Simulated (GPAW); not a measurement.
# Local fields in the sheet polarisability of MoSeS (multilayer of trigonal-prismatic sheets)

Wanted: the sheet polarisability of MoSeS (multilayer of trigonal-prismatic sheets), with cost.

Method: LDA and many-body steps on it, plane waves, in GPAW 26.7.0.

## 1. Set-up

The cell holds 9 atoms: 3 Mo, 3 S and 3 Se. Cell: a = 3.178 Å, b = 3.178 Å, c = 26.800 Å, α = 90.0°, β = 90.0°, γ = 120.0°. Vacuum lies along c.

Coordinates:

```cif
data_structure
_symmetry_space_group_name_H-M 'P 1'
_symmetry_Int_Tables_number 1
_cell_length_a 3.1783
_cell_length_b 3.1783
_cell_length_c 26.8000
_cell_angle_alpha 90.000
_cell_angle_beta 90.000
_cell_angle_gamma 120.000
_cell_volume 234.46
loop_
_atom_site_label
_atom_site_type_symbol
_atom_site_fract_x
_atom_site_fract_y
_atom_site_fract_z
_atom_site_occupancy
Mo1 Mo 0.33333 0.66667 0.26769 1
S2 S 0.66667 0.33333 0.32439 1
Se3 Se 0.66667 0.33333 0.20463 1
Mo4 Mo 0.66667 0.33333 0.50215 1
S5 S 0.33333 0.66667 0.55887 1
Se6 Se 0.33333 0.66667 0.43898 1
Mo7 Mo 0.33333 0.66667 0.73664 1
S8 S 0.66667 0.33333 0.79320 1
Se9 Se 0.66667 0.33333 0.67345 1
```

The structure was relaxed with LDA. The runs that relaxed it are not among those shown.

## 2. Empty states on the mesh, 9×9×1 mesh, 157 bands

This step: GPAW 26.7.0; DFT, LDA, plane waves, PAW.

The sums over transitions need many empty states on a uniform mesh; this step solves for them.

Input file run.py:

```python
import json
import numpy as np
from gpaw.mpi import world
from gpaw import GPAW

calc = GPAW('gs.gpw').fixed_density(kpts={'size': (9, 9, 1), 'gamma': True},
    nbands=183,
    convergence={'bands': 157},
    txt='nscf.txt')
calc.write('full.gpw', mode='all')
res = {}
kpts = calc.get_ibz_k_points()
res['kpts'] = kpts
res['eigenvalues'] = [calc.get_eigenvalues(kpt=k) for k in range(len(kpts))]
res['n_electrons'] = calc.get_number_of_electrons()

if world.rank == 0:
    with open('result.json', 'w') as f:
        json.dump(res, f, default=lambda x: x.tolist())
```

Started as:

```sh
> mpirun -n 12 gpaw python run.py
```

Numbers of over 12 decimals in the logs are rounded to 6 here.

Log:

```text
Diagonalizing LCAO Hamiltonian
Converting LCAO to pw mode
convergence criteria:
- Maximum integral of absolute [eigenst]ate change: 4e-08 eV^2 / valence electron
maximum number of iterations: 100

SCF iterations
|iter     |     time |      energy | eigst |  dens |
|iter:   1|  |             | +3.54 |       |
|iter:   2|  |             | +2.33 |       |
|iter:   3|  |             | +1.32 |       |
[...]
|iter:  13|  |             | -6.52 |       |
|iter:  14|  |             | -7.21 |       |
|iter:  15|  |             | -7.46c|       |
SCF steps: 15
  __  _  _
 | _ |_)|_||  |
 |__||  | ||/\| - 26.7.0

Input parameters:
  mode=PW(ecut=450.000000),
  convergence={'bands': 157},
  gpts=array([ 16,  16, 135]),
  kpts=MonkhorstPack(size=(9, 9, 1), gamma=True),
  maxiter=100,
  nbands=183,
  occupations=Occupations(name='fermi-dirac', width=0.001, fixmagmom=False),
  parallel={},
  xc=XC(name='LDA')
# Writing to full.gpw (mode='all')
  [... matrices ...]

timing:  # [seconds]
  Total: 0.073  # ━━━━━━━━━━━━━━━━━━━━━━━━━━━━━━━━━━━━━━━━━━━━━━━━━━━━━━━━━━━
```

Wall time 27 s (12 MPI ranks of Arm Neoverse V2, shared host); peak memory 3.3 GiB; 5.5 min of CPU time.

This step gave:

* gap: 0.6393 eV
* k of the valence top: 0, 0, 0
* k of the conduction bottom: 0.3333, 0.3333, 0
* least direct gap: 0.8485 eV
* k points computed: 12
* lowest point of the top converged band, above the valence top: 30.40 eV

On this mesh the gap is 0.639 eV.

## 3. RPA response

The response function is computed on a frequency grid, with local fields up to the given cutoff.

This step: linear response, RPA, on LDA, plane waves, PAW.

Input file run.py:

```python
import json
import numpy as np
from gpaw.mpi import world
from gpaw.response.df import DielectricFunction

df = DielectricFunction('full.gpw',
    ecut=50,
    nbands=157,
    eta=0.2,
    frequencies={'type': 'nonlinear', 'domega0': 0.05, 'omega2': 10.0},
    intraband=False,
    truncation='2D',
    txt='df.txt')
res = {'optical': {}, 'eels': []}
for d in 'x':
    y0, y = df.get_polarizability(direction=d, xc='RPA', filename=None)
    res['optical'][d] = [y0.real, y0.imag, y.real, y.imag]
res['w'] = df.get_frequencies()
for q_c in [[0.1111111111, 0, 0], [0.2222222222, 0, 0], [0.4444444444, 0, 0], [0.7777777778, 0, 0], [1.2222222222, 0, 0]]:
    res['eels'].append(df.get_eels_spectrum(q_c=q_c, xc='RPA', filename=None))

if world.rank == 0:
    with open('result.json', 'w') as f:
        json.dump(res, f, default=lambda x: x.tolist())
```

Started as:

```sh
> mpirun -n 12 gpaw python run.py
```

Log:

```text
Using integrator: PointIntegrator
NonLinearFrequencyDescriptor(from 0.000 to 93.791 eV, 385 points)
Nonperiodic BCs:  [False False  True]
Using integrator: PointIntegrator
NonLinearFrequencyDescriptor(from 0.000 to 93.791 eV, 385 points)
Nonperiodic BCs:  [False False  True]

Calculating chi0 body with:
    Ground state adapter containing:
    Number of spins: 1
    Number of kpoints: 81
    Number of irreducible kpoints: 12
    Number of completely occupied states: 39
    Number of partially occupied states: 39
    Occupied states memory: 20.56640625 M / cpu

    Linear response parametrization:
    q_c: [0.0, 0.0, 0.0]
    Number of frequency points: 385
    Planewave cutoff: 50.0
    Number of bands: 157
    Number of planewaves: 169
    Broadening (eta): 0.2
    comm.size: 12
    kncomm.size: 12
    blockcomm.size: 1

    Memory estimate of potentially large arrays:
        chi0_wGG: 167.785416 M / cpu
Integrating chi0 body.

Symmetries of q_c:
    Direct symmetries (Uq -> q): 6
    Indirect symmetries (TUq -> q): 6
In total 12 allowed symmetries.

  [... matrices ...]
12 groups of equivalent kpoints. 85.185185% reduction.

Integral kind: spectral function

Calculating chi0 optical extensions with:
    Ground state adapter containing:
    Number of spins: 1
    Number of kpoints: 81
    Number of irreducible kpoints: 12
    Number of completely occupied states: 39
    Number of partially occupied states: 39
    Occupied states memory: 20.56640625 M / cpu

    Linear response parametrization:
    Number of frequency points: 385
    Planewave cutoff: 50.0
    Number of bands: 157
    Number of planewaves: 169
    Broadening (eta): 0.2
Integrating chi0 head and wings.

Symmetries of q_c:
    Direct symmetries (Uq -> q): 6
    Indirect symmetries (TUq -> q): 6
In total 12 allowed symmetries.

  [... matrices ...]
12 groups of equivalent kpoints. 85.185185% reduction.

Integral kind: spectral function wings

Calculating chi0 body with:
    Ground state adapter containing:
    Number of spins: 1
    Number of kpoints: 81
    Number of irreducible kpoints: 12
    Number of completely occupied states: 39
    Number of partially occupied states: 39
    Occupied states memory: 20.56640625 M / cpu

    Linear response parametrization:
    q_c: [0.1111111111, 0.0, 0.0]
    Number of frequency points: 385
    Planewave cutoff: 50.0
    Number of bands: 157
    Number of planewaves: 175
    Broadening (eta): 0.2
    comm.size: 12
    kncomm.size: 12
    blockcomm.size: 1

    Memory estimate of potentially large arrays:
        chi0_wGG: 179.910660 M / cpu
Integrating chi0 body.

Symmetries of q_c:
    Direct symmetries (Uq -> q): 2
    Indirect symmetries (TUq -> q): 0
In total 2 allowed symmetries.

  [... matrices ...]
45 groups of equivalent kpoints. 44.444444% reduction.

Integral kind: spectral function

[... 4 further calls ...]
```

It took 55 s on 12 MPI ranks; peak memory 11 GiB.

Numbers from this step:

| Item | Value |
| --- | --- |
| static polarisability of the sheet (Å) | 20.22 |
| the same without local fields | 21.42 |

The static value is 20.22.

RPA, broadening 0.2 eV. Im polarisability of the sheet against photon energy; read off at these points:

| photon energy (eV) | xx, no local fields (Å) | xx, local fields (Å) |
| --- | --- | --- |
| 0.0 | 0 | 0 |
| 1.0 | 1.20 | 1.07 |
| 2.0 | 10.1 | 8.29 |
| 3.0 | 31.9 | 31.9 |
| 4.0 | 23.7 | 23.6 |
| 5.0 | 16.1 | 14.9 |
| 6.0 | 12.1 | 11.2 |
| 7.0 | 7.05 | 7.00 |
| 8.0 | 4.54 | 4.51 |
| 9.0 | 4.62 | 4.26 |
| 10.0 | 7.77 | 6.47 |
| 10.2 | 7.96 | 6.64 |
| 11.0 | 6.62 | 5.63 |
| 12.0 | 4.91 | 4.20 |
| 13.0 | 3.58 | 3.06 |
| 14.0 | 3.24 | 2.65 |
| 15.0 | 2.50 | 2.18 |
| 16.0 | 1.77 | 1.70 |
| 17.0 | 1.40 | 1.36 |
| 18.0 | 0.933 | 1.37 |
| 19.0 | 0.704 | 1.11 |
| 20.0 | 0.552 | 0.894 |
| 21.0 | 0.456 | 0.765 |
| 22.0 | 0.339 | 0.596 |
| 23.0 | 0.313 | 0.530 |
| 24.0 | 0.255 | 0.434 |
| 25.0 | 0.230 | 0.352 |
| 26.0 | 0.199 | 0.298 |
| 27.0 | 0.170 | 0.245 |
| 28.0 | 0.143 | 0.202 |
| 29.0 | 0.132 | 0.179 |
| 30.0 | 0.127 | 0.156 |
| 31.0 | 0.128 | 0.168 |
| 32.0 | 0.118 | 0.148 |
| 33.0 | 0.102 | 0.124 |
| 34.0 | 0.0892 | 0.121 |
| 35.0 | 0.0993 | 0.113 |
| 36.0 | 0.241 | 0.110 |
| 37.0 | 1.55 | 0.118 |
| 38.0 | 1.25 | 0.131 |
| 39.0 | 0.535 | 0.184 |

## 4. RPA response, local-field cutoff (9×9×1 mesh, 157 bands, screening to 5 eV, broadening 0.2 eV)

Changes to run.py since step 3:

```diff
@@ -6,3 +6,3 @@
 df = DielectricFunction('full.gpw',
-    ecut=50,
+    ecut=5,
     nbands=157,
@@ -18,3 +18,3 @@
 res['w'] = df.get_frequencies()
-for q_c in [[0.1111111111, 0, 0], [0.2222222222, 0, 0], [0.4444444444, 0, 0], [0.7777777778, 0, 0], [1.2222222222, 0, 0]]:
+for q_c in [[0.4444444444, 0, 0]]:
     res['eels'].append(df.get_eels_spectrum(q_c=q_c, xc='RPA', filename=None))
```

Started as:

```sh
> mpirun -n 12 gpaw python run.py
```

Log:

```text
Using integrator: PointIntegrator
NonLinearFrequencyDescriptor(from 0.000 to 93.791 eV, 385 points)
Nonperiodic BCs:  [False False  True]
Using integrator: PointIntegrator
NonLinearFrequencyDescriptor(from 0.000 to 93.791 eV, 385 points)
Nonperiodic BCs:  [False False  True]

Calculating chi0 body with:
    Ground state adapter containing:
    Number of spins: 1
    Number of kpoints: 81
    Number of irreducible kpoints: 12
    Number of completely occupied states: 39
    Number of partially occupied states: 39
    Occupied states memory: 20.56640625 M / cpu

    Linear response parametrization:
    q_c: [0.0, 0.0, 0.0]
    Number of frequency points: 385
    Planewave cutoff: 5.0
    Number of bands: 157
    Number of planewaves: 9
    Broadening (eta): 0.2
    comm.size: 12
    kncomm.size: 12
    blockcomm.size: 1

    Memory estimate of potentially large arrays:
        chi0_wGG: 0.475845 M / cpu
Integrating chi0 body.

Symmetries of q_c:
    Direct symmetries (Uq -> q): 6
    Indirect symmetries (TUq -> q): 6
In total 12 allowed symmetries.

  [... matrices ...]
12 groups of equivalent kpoints. 85.185185% reduction.

Integral kind: spectral function

Calculating chi0 optical extensions with:
    Ground state adapter containing:
    Number of spins: 1
    Number of kpoints: 81
    Number of irreducible kpoints: 12
    Number of completely occupied states: 39
    Number of partially occupied states: 39
    Occupied states memory: 20.56640625 M / cpu

    Linear response parametrization:
    Number of frequency points: 385
    Planewave cutoff: 5.0
    Number of bands: 157
    Number of planewaves: 9
    Broadening (eta): 0.2
Integrating chi0 head and wings.

Symmetries of q_c:
    Direct symmetries (Uq -> q): 6
    Indirect symmetries (TUq -> q): 6
In total 12 allowed symmetries.

  [... matrices ...]
12 groups of equivalent kpoints. 85.185185% reduction.

Integral kind: spectral function wings

Calculating chi0 body with:
    Ground state adapter containing:
    Number of spins: 1
    Number of kpoints: 81
    Number of irreducible kpoints: 12
    Number of completely occupied states: 39
    Number of partially occupied states: 39
    Occupied states memory: 20.56640625 M / cpu

    Linear response parametrization:
    q_c: [0.4444444444, 0.0, 0.0]
    Number of frequency points: 385
    Planewave cutoff: 5.0
    Number of bands: 157
    Number of planewaves: 5
    Broadening (eta): 0.2
    comm.size: 12
    kncomm.size: 12
    blockcomm.size: 1

    Memory estimate of potentially large arrays:
        chi0_wGG: 0.146866 M / cpu
Integrating chi0 body.

Symmetries of q_c:
    Direct symmetries (Uq -> q): 2
    Indirect symmetries (TUq -> q): 0
In total 2 allowed symmetries.

  [... matrices ...]
45 groups of equivalent kpoints. 44.444444% reduction.

Integral kind: spectral function
```

Elapsed: 12 s, on 12 MPI ranks; peak memory 5.1 GiB.

This step gave:

- static polarisability of the sheet (Å): 21.42
- the same without local fields: 21.42

The static value is 21.42.

RPA, broadening 0.2 eV. The Im polarisability of the sheet by photon energy; read off at these points:

| photon energy (eV) | xx, no local fields (Å) | xx, local fields (Å) |
| --- | --- | --- |
| 0.0 | 0 | 0 |
| 1.0 | 1.20 | 1.20 |
| 2.0 | 10.1 | 10.1 |
| 3.0 | 31.9 | 31.9 |
| 4.0 | 23.7 | 23.7 |
| 5.0 | 16.1 | 16.1 |
| 6.0 | 12.1 | 12.1 |
| 7.0 | 7.05 | 7.05 |
| 8.0 | 4.54 | 4.54 |
| 9.0 | 4.62 | 4.62 |
| 10.0 | 7.77 | 7.77 |
| 10.2 | 7.96 | 7.96 |
| 11.0 | 6.62 | 6.62 |
| 12.0 | 4.91 | 4.91 |
| 13.0 | 3.58 | 3.58 |
| 14.0 | 3.24 | 3.24 |
| 15.0 | 2.50 | 2.50 |
| 16.0 | 1.77 | 1.77 |
| 17.0 | 1.40 | 1.40 |
| 18.0 | 0.933 | 0.933 |
| 19.0 | 0.704 | 0.704 |
| 20.0 | 0.552 | 0.552 |
| 21.0 | 0.456 | 0.456 |
| 22.0 | 0.339 | 0.339 |
| 23.0 | 0.313 | 0.313 |
| 24.0 | 0.255 | 0.255 |
| 25.0 | 0.230 | 0.230 |
| 26.0 | 0.199 | 0.199 |
| 27.0 | 0.170 | 0.170 |
| 28.0 | 0.143 | 0.143 |
| 29.0 | 0.132 | 0.132 |
| 30.0 | 0.127 | 0.127 |
| 31.0 | 0.128 | 0.128 |
| 32.0 | 0.118 | 0.118 |
| 33.0 | 0.102 | 0.102 |
| 34.0 | 0.0892 | 0.0892 |
| 35.0 | 0.0993 | 0.0993 |
| 36.0 | 0.241 | 0.241 |
| 37.0 | 1.55 | 1.55 |
| 38.0 | 1.25 | 1.25 |
| 39.0 | 0.535 | 0.535 |

## 5. RPA response, fewer bands (9×9×1 mesh, 44 bands, screening to 50 eV, broadening 0.2 eV)

Changes to run.py since step 4:

```diff
@@ -6,4 +6,4 @@
 df = DielectricFunction('full.gpw',
-    ecut=5,
-    nbands=157,
+    ecut=50,
+    nbands=44,
     eta=0.2,
@@ -18,3 +18,3 @@
 res['w'] = df.get_frequencies()
-for q_c in [[0.4444444444, 0, 0]]:
+for q_c in []:
     res['eels'].append(df.get_eels_spectrum(q_c=q_c, xc='RPA', filename=None))
```

Started as:

```sh
> mpirun -n 12 gpaw python run.py
```

Log:

```text
Using integrator: PointIntegrator
NonLinearFrequencyDescriptor(from 0.000 to 64.273 eV, 352 points)
Nonperiodic BCs:  [False False  True]
Using integrator: PointIntegrator
NonLinearFrequencyDescriptor(from 0.000 to 64.273 eV, 352 points)
Nonperiodic BCs:  [False False  True]

Calculating chi0 body with:
    Ground state adapter containing:
    Number of spins: 1
    Number of kpoints: 81
    Number of irreducible kpoints: 12
    Number of completely occupied states: 39
    Number of partially occupied states: 39
    Occupied states memory: 20.56640625 M / cpu

    Linear response parametrization:
    q_c: [0.0, 0.0, 0.0]
    Number of frequency points: 352
    Planewave cutoff: 50.0
    Number of bands: 44
    Number of planewaves: 169
    Broadening (eta): 0.2
    comm.size: 12
    kncomm.size: 12
    blockcomm.size: 1

    Memory estimate of potentially large arrays:
        chi0_wGG: 153.40380859375 M / cpu
Integrating chi0 body.

Symmetries of q_c:
    Direct symmetries (Uq -> q): 6
    Indirect symmetries (TUq -> q): 6
In total 12 allowed symmetries.

  [... matrices ...]
12 groups of equivalent kpoints. 85.185185% reduction.

Integral kind: spectral function

Calculating chi0 optical extensions with:
    Ground state adapter containing:
    Number of spins: 1
    Number of kpoints: 81
    Number of irreducible kpoints: 12
    Number of completely occupied states: 39
    Number of partially occupied states: 39
    Occupied states memory: 20.56640625 M / cpu

    Linear response parametrization:
    Number of frequency points: 352
    Planewave cutoff: 50.0
    Number of bands: 44
    Number of planewaves: 169
    Broadening (eta): 0.2
Integrating chi0 head and wings.

Symmetries of q_c:
    Direct symmetries (Uq -> q): 6
    Indirect symmetries (TUq -> q): 6
In total 12 allowed symmetries.

  [... matrices ...]
12 groups of equivalent kpoints. 85.185185% reduction.

Integral kind: spectral function wings
```

Elapsed: 5.3 s, on 12 MPI ranks; peak memory 7.5 GiB; 62 s of CPU time.

This step gave:

* static polarisability of the sheet (Å): 12.28
* the same without local fields: 12.81

## 6. RPA response, scissors (9×9×1 mesh, 157 bands, screening to 50 eV, broadening 0.2 eV)

Changes to run.py since step 5:

```diff
@@ -7,3 +7,3 @@
     ecut=50,
-    nbands=44,
+    nbands=157,
     eta=0.2,
@@ -12,2 +12,3 @@
     truncation='2D',
+    eshift=1.5,
     txt='df.txt')
```

Started as:

```sh
> mpirun -n 12 gpaw python run.py
```

Log:

```text
Using integrator: PointIntegrator
NonLinearFrequencyDescriptor(from 0.000 to 93.791 eV, 385 points)
Nonperiodic BCs:  [False False  True]
Using integrator: PointIntegrator
NonLinearFrequencyDescriptor(from 0.000 to 93.791 eV, 385 points)
Nonperiodic BCs:  [False False  True]

Calculating chi0 body with:
    Ground state adapter containing:
    Number of spins: 1
    Number of kpoints: 81
    Number of irreducible kpoints: 12
    Number of completely occupied states: 39
    Number of partially occupied states: 39
    Occupied states memory: 20.56640625 M / cpu

[...]
Number of spins: 1
    Number of kpoints: 81
    Number of irreducible kpoints: 12
    Number of completely occupied states: 39
    Number of partially occupied states: 39
    Occupied states memory: 20.56640625 M / cpu

    Linear response parametrization:
    Number of frequency points: 385
    Planewave cutoff: 50.0
    Number of bands: 157
    Number of planewaves: 169
    Broadening (eta): 0.2
Integrating chi0 head and wings.

Symmetries of q_c:
    Direct symmetries (Uq -> q): 6
    Indirect symmetries (TUq -> q): 6
In total 12 allowed symmetries.

  [... matrices ...]
12 groups of equivalent kpoints. 85.185185% reduction.

Integral kind: spectral function wings
```

Run time: 9.2 s. Hardware: 12 MPI ranks; peak memory 9.7 GiB; 1.8 min of CPU time.

This step gave:

```
static polarisability of the sheet (Å) : 14.53
the same without local fields          : 15.25
```

The static value is 14.53.

The Im polarisability of the sheet has structure finer than the step of the table below, so its rows give means over 2 eV, whole bins alone (the curve runs from 0 to 39.8 eV). Peaks (eV: height): xx, no local fields 4.6: 31.3; xx, local fields 4.6: 32.2.

RPA, broadening 0.2 eV. Im polarisability of the sheet against photon energy; means over each step:

| photon energy (eV) | xx, no local fields (Å) | xx, local fields (Å) |
| --- | --- | --- |
| 2 | 1.10 | 0.991 |
| 4 | 20.7 | 19.9 |
| 6 | 19.5 | 19.1 |
| 8 | 9.61 | 9.18 |
| 10 | 4.86 | 4.62 |
| 12 | 7.12 | 5.98 |
| 14 | 4.27 | 3.67 |
| 16 | 2.87 | 2.44 |
| 18 | 1.60 | 1.55 |
| 20 | 0.828 | 1.27 |
| 22 | 0.502 | 0.844 |
| 24 | 0.332 | 0.575 |
| 26 | 0.246 | 0.403 |
| 28 | 0.186 | 0.282 |
| 30 | 0.141 | 0.199 |
| 32 | 0.129 | 0.168 |
| 34 | 0.112 | 0.143 |
| 36 | 0.0973 | 0.120 |
| 38 | 0.884 | 0.116 |

## 7. RPA response, unknown integration mode (9×9×1 mesh, 157 bands, screening to 30 eV, broadening 0.2 eV)

Changes to run.py since step 6:

```diff
@@ -6,3 +6,3 @@
 df = DielectricFunction('full.gpw',
-    ecut=50,
+    ecut=30,
     nbands=157,
@@ -12,3 +12,3 @@
     truncation='2D',
-    eshift=1.5,
+    integrationmode='gaussian',
     txt='df.txt')
```

Started as:

```sh
> mpirun -n 12 gpaw python run.py
```

Log:

```text

--- the script ended with ---
ValueError: Integration mode "gaussian" not implemented.
```

Elapsed: 12 s, on 12 MPI ranks; peak memory 1.9 GiB.

The run stopped with an error after 12 s.

The program's words: ValueError: Integration mode "gaussian" not implemented.

The fault put into this input: unknown integration mode.

## 8. The runs together

Times are wall times on 12 MPI ranks of Arm Neoverse V2, shared host, good to a factor of about two.

The polarisability of a sheet is α = (ε − 1) L / 4π, with L the height of the cell, and does not depend on L.

| run | static polarisability (Å) | without local fields | time |
| --- | --- | --- | --- |
| RPA response | 20.22 | 21.42 | 55 s |
| RPA response, local-field cutoff (9×9×1 mesh, 157 bands, screening to 5 eV, broadening 0.2 eV) | 21.42 | 21.42 | 12 s |
| RPA response, fewer bands (9×9×1 mesh, 44 bands, screening to 50 eV, broadening 0.2 eV) | 12.28 | 12.81 | 5.3 s |
| RPA response, scissors (9×9×1 mesh, 157 bands, screening to 50 eV, broadening 0.2 eV) | 14.53 | 15.25 | 9.2 s |

## 9. Results

```yaml
rpa_response: static polarisability (Å) 20.22
rpa_response_local_field_cutoff_9x9x1_mesh_157_bands_screening_to_5_ev_broadening_0p2_ev: static polarisability (Å) 21.42
rpa_response_fewer_bands_9x9x1_mesh_44_bands_screening_to_50_ev_broadening_0p2_ev: static polarisability (Å) 12.28
rpa_response_scissors_9x9x1_mesh_157_bands_screening_to_50_ev_broadening_0p2_ev: static polarisability (Å) 14.53
```

In the optical limit the electronic static polarisability (Å) is 20.22, against 21.42 without local fields. RPA response, local-field cutoff (9×9×1 mesh, 157 bands, screening to 5 eV, broadening 0.2 eV): static polarisability (Å) = 21.42. RPA response, fewer bands (9×9×1 mesh, 44 bands, screening to 50 eV, broadening 0.2 eV): static polarisability (Å) = 12.28. RPA response, scissors (9×9×1 mesh, 157 bands, screening to 50 eV, broadening 0.2 eV): static polarisability (Å) = 14.53. ε(0) converges slowly with a Γ-centred mesh, and this one is not shown settled. Unless a shift is named, the levels are those of the density functional, and only a kernel with a long-range part can bind an exciton.

[Paths, hosts, dates, memory and timing lines, banners, echoed tables and standing remarks are left out of the program output.]

[Logs are printed without paths, hosts, clocks, repeated set-up lines and the standing remarks that a program may print on its own settings, such as how far it seeks lower states.]

[Runs of the session that timed out or met a known fault of the program may be left out.]

[Hosts, paths, dates, database ids (printed as entryN), source tags and the programs' standing remarks are cut or masked in the printed files.]
